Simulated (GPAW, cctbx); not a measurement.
## Bonding in Ca3BiN as X-rays see it

Question: by how much does bonding change the X-ray structure factors of Ca3BiN, and what does a routine refinement make of it?

The structure was built from the perovskite structure type, with a starting volume within about 10 % of a database entry's, and then relaxed; it need not be the stable form. All numbers below are calculated.

## Step 1: Relax the structure

The density hangs on the geometry, so cell and atoms are relaxed first, with the symmetry held. The cutoff is set higher than for the density because stress converges slowly with plane waves.

Settings: GPAW 26.7.0, PBE, 900 eV, 4×4×4 k-points, Fermi–Dirac width 0.1 eV, BFGS to 0.03 eV/Å.

```text
cell
1.0
     4.991961352    0.000000000    0.000000000
     0.000000000    4.991961352    0.000000000
     0.000000000    0.000000000    4.991961352
Bi N Ca
1 1 3
Direct
0.000000000 0.000000000 0.000000000
0.500000000 0.500000000 0.500000000
0.000000000 0.500000000 0.500000000
0.500000000 0.000000000 0.500000000
0.500000000 0.500000000 0.000000000
```

```console
$ OMP_NUM_THREADS=1 mpirun -n 4 gpaw python run.py > gpaw.log
```

```text
BFGS:    0      -24.256346        0.337224
BFGS:    1      -24.261028        0.315999
BFGS:    2      -24.292981        0.015924
cell  4.9161 4.9161 4.9161  90.00 90.00 90.00
volume 118.814 A^3, largest force 0.000 eV/A, largest stress 0.11 GPa
```

After 2 steps the volume has changed by -4.5 % and the energy by -0.037 eV; the largest stress left is 0.11 GPa. It took 31 s on 4 cores of AMD EPYC 7B13 (Zen 3) (shared host), peak memory 0.96 GiB.

Relaxed structure: Pm-3m (no. 221), a = 4.9161 Å, b = 4.9161 Å, c = 4.9161 Å, α = 90.00°, β = 90.00°, γ = 90.00°.

```
atom  mult.    x    y    z
 Bi1      1    0    0    0
 Ca1      3    0  1/2  1/2
  N1      1  1/2  1/2  1/2
```

## Step 2: The all-electron density

X-rays see the whole electron density, so the PAW density is rebuilt with its core regions. Subtracting spherical free atoms from the same code cancels the cores and leaves the deformation density Δρ, the part due to bonding.

Settings: PBE, 550 eV, 5×5×5 k-points, Fermi–Dirac width 0.1 eV; primitive cell of 5 atoms.

```console
$ OMP_NUM_THREADS=1 mpirun -n 4 gpaw python run.py > gpaw.log
```

```text
|iter:   1|       0s |  -26.976478 | +0.26 |       |
|iter:   2|       1s |  -26.101937 | -1.14 | -1.15 |
|iter:   3|       1s |  -24.046456 | -0.40 | -1.20 |
...
|iter:   9|       4s |  -23.981881c| -6.05 | -4.07c|
|iter:  10|       4s |  -23.981884c| -6.96 | -4.52c|
|iter:  11|       5s |  -23.981884c| -7.97c| -5.17c|
```

```text
grid (54, 54, 54)  electrons 150.000  moved by bonding 1.245 e
deformation density beyond 0.5 A of the nuclei: max 0.111, min -0.056 e/A^3
atom        x       y       z   Voronoi charge  moment
Bi1    0.0000  0.0000  0.0000     -0.198       0.00
Ca2    0.0000  0.5000  0.5000      0.287       0.00
Ca3    0.5000  0.0000  0.5000      0.287       0.00
Ca4    0.5000  0.5000  0.0000      0.287       0.00
N 5    0.5000  0.5000  0.5000     -0.662       0.00
mean inner potential of superposed free atoms 17.581 V
total magnetic moment 0.000 muB
```

Deformation density in a plane through the shortest contact of the Ca atom at the origin, in 0.01 e/Å³ (clipped at ±99); x from -1.6 to 4.1 Å, y from 2.4 down to -2.4 Å:

```text
  0   1   2   1   1   1   2   2   0  -1  -3  -3  -2   0   1   2
 -1   0   1   2   2   2   1   0  -1  -2  -3  -3  -3  -2   0   1
 -1  -1  -1   0   0   0  -1  -1  -1  -1  -1  -1  -1  -1  -1  -1
  1  -1  -2  -2  -1  -1  -2  -2   0   2   3   4   3   1  -1  -2
  4   1  -2   0   3   1  -1  -1   2   7  10  10  10   5   1  -2
  9   3   0   4   .   0   2   2   6  10  10   .  10  10   3   0
 11   5   3   5   .   .   6   3   8  10   .   .  10  11   5   2
  9   3   0   4   .   0   2   2   6  10  10   .  10  10   3   0
  4   1  -2   0   3   1  -1  -1   2   7  10  10  10   5   1  -2
  1  -1  -2  -2  -1  -1  -2  -2   0   2   3   4   3   1  -1  -2
 -1  -1  -1   0   0   0  -1  -1  -1  -1  -1  -1  -1  -1  -1  -1
 -1   0   1   2   2   2   1   0  -1  -2  -3  -3  -3  -2   0   1
  0   1   2   1   1   1   2   2   0  -1  -3  -3  -2   0   1   2
```

Atoms in or within 0.15 Å of the plane: Ca (0.0, 0.0), N (2.5, 0.0) Å. Dots mark points within about 0.45 Å of a nucleus; large values next to them are atomic features.

N gains most (-0.66 e) and Ca loses most (+0.29 e), as electronegativity suggests. Such charges fall far short of formal ones, since overlapping free atoms already put density on their neighbours. Along the shortest contact from the Ca atom at the map's origin, Ca–N at 2.46 Å, Δρ is +0.05 e/Å³ at the midpoint and highest, +0.11, 1.59 Å from Ca (points within 0.5 Å of a nucleus left out): little piles up between the atoms, as in an ionic contact (the run has a band gap). Point values carry grid noise of about 0.01 e/Å³. The run needed 11 iterations, 11 s.

## Step 3: Structure factors

The Fourier components of Δρ, added to those of the free atoms, give the static X-ray structure factors; the Mott–Bethe relation turns them into the Fourier components V of the potential that fast electrons feel.

```text
static structure factors of the conventional cell: F in electrons, V (Mott-Bethe) in volts
   h  k  l      d  |F| table  |F| free   |F| DFT   change   |V| free  |V| DFT  change %
   0  1  0  4.9161    54.877    54.797    54.335   -0.462     1.121    1.552     38.4
   0  1  1  3.4762    64.459    64.360    64.912    0.552     2.629    2.372     -9.8
   1  1  1  2.8383   112.129   112.136   111.968   -0.169     7.416    7.469      0.7
   0  2  0  2.4581   117.061   117.017   117.339    0.322     7.688    7.613     -1.0
   0  2  1  2.1985    50.289    50.278    49.932   -0.346     1.067    1.131      6.0
   1  2  1  2.0070    57.122    57.099    56.939   -0.160     2.005    2.030      1.2
   0  2  2  1.7381   102.705   102.717   102.737    0.020     5.511    5.508     -0.0
   1  2  2  1.6387    47.295    47.277    47.314    0.037     0.904    0.900     -0.4
   0  3  0  1.6387    47.295    47.277    47.346    0.069     0.904    0.896     -0.8
   0  3  1  1.5546    52.654    52.637    52.549   -0.089     1.619    1.627      0.5
   1  3  1  1.4823    89.465    89.490    89.549    0.059     3.942    3.937     -0.1
   2  2  2  1.4192    93.074    93.108    93.048   -0.060     4.420    4.425      0.1
   0  3  2  1.3635    44.865    44.830    44.907    0.077     0.801    0.796     -0.7
   1  3  2  1.3139    49.354    49.325    49.296   -0.029     1.377    1.379      0.1
```

The largest X-ray change is +0.55 e on 011, 0.9 % of |F|. For electrons V goes as (Z − F)/g², so a change of F counts against Z − F, which is small at low angle and wherever the atoms' terms cancel: |V| of 010 moves by +38.4 % (1.12 to 1.55 V) against -0.8 % in |F|. The last three rows change by 0.08 e or less, against 0.55 e at the top: the effect is concentrated at low angle. The tabulated Hartree–Fock atoms differ from the free DFT atoms by up to 0.10 e, so the choice of reference atom matters too.

## Step 4: What a spherical-atom refinement makes of it

Routine crystallography fits spherical atoms. To see the bias, intensities are simulated from tabulated atoms plus the DFT change ΔF, so that bonding alone can misfit (3910 reflections of the full sphere, merged to the counts below, to 0.5 Å, 0.5 % proportional noise plus counting noise, assumed isotropic U as listed, Δρ smeared by the mean U) and refined with cctbx over different ranges.

```
                    range  data      R1  GooF  U Bi1 (true 0.0042)  U Ca1 (true 0.0072)  U N1 (true 0.0095)  largest shift (Å)  Δρ max, min (e/Å³)
                 all data   132  0.0016  1.52               0.0042               0.0072              0.0097             0.0000         0.19, -0.15
 low resolution, d > 0.84    38  0.0022  2.50               0.0042               0.0073              0.0095             0.0000         0.13, -0.09
     high order, d < 0.75    83  0.0012  0.93               0.0042               0.0072              0.0096             0.0000         0.10, -0.06
occupancies free, d > 0.7    57  0.0018  2.00               0.0042               0.0072              0.0112             0.0000         0.14, -0.10
```

With all data GooF is 1.52, so the misfit of spherical atoms stands above the noise; the top residual peak lies 0.88 Å from N and 1.94 Å from Ca. No U is off by more than 3 s.u. at low resolution. Symmetry fixes every coordinate, so the shifts are zero by construction. With Bi1 held at 1 and the scale free, the other occupancies refine to Ca1 1.000(0.002) and N1 1.033(0.013), within three s.u. of full.

## Step 5: Answer

Bonding moves 1.25 e in the primitive cell of Ca3BiN and changes the structure factors of the conventional cell in the table above by at most 0.55 e (011, 0.9 %). The shortest bond, Ca–N, has Δρ = +0.05 e/Å³ at its midpoint, which with the charge transfer marks a mainly ionic contact. With all data GooF is 1.52, so the misfit of spherical atoms stands above the noise. Limits: static density, frozen cores, no spin–orbit coupling.

[Outputs are excerpts: Python notices, other lines and further rows are left out; steps that failed or that the build refused (PBEsol, TPSS) are not shown.]

[Logs are printed without paths, hosts, clocks, repeated set-up lines and the standing remarks that a program may print on its own settings, such as how far it seeks lower states.]
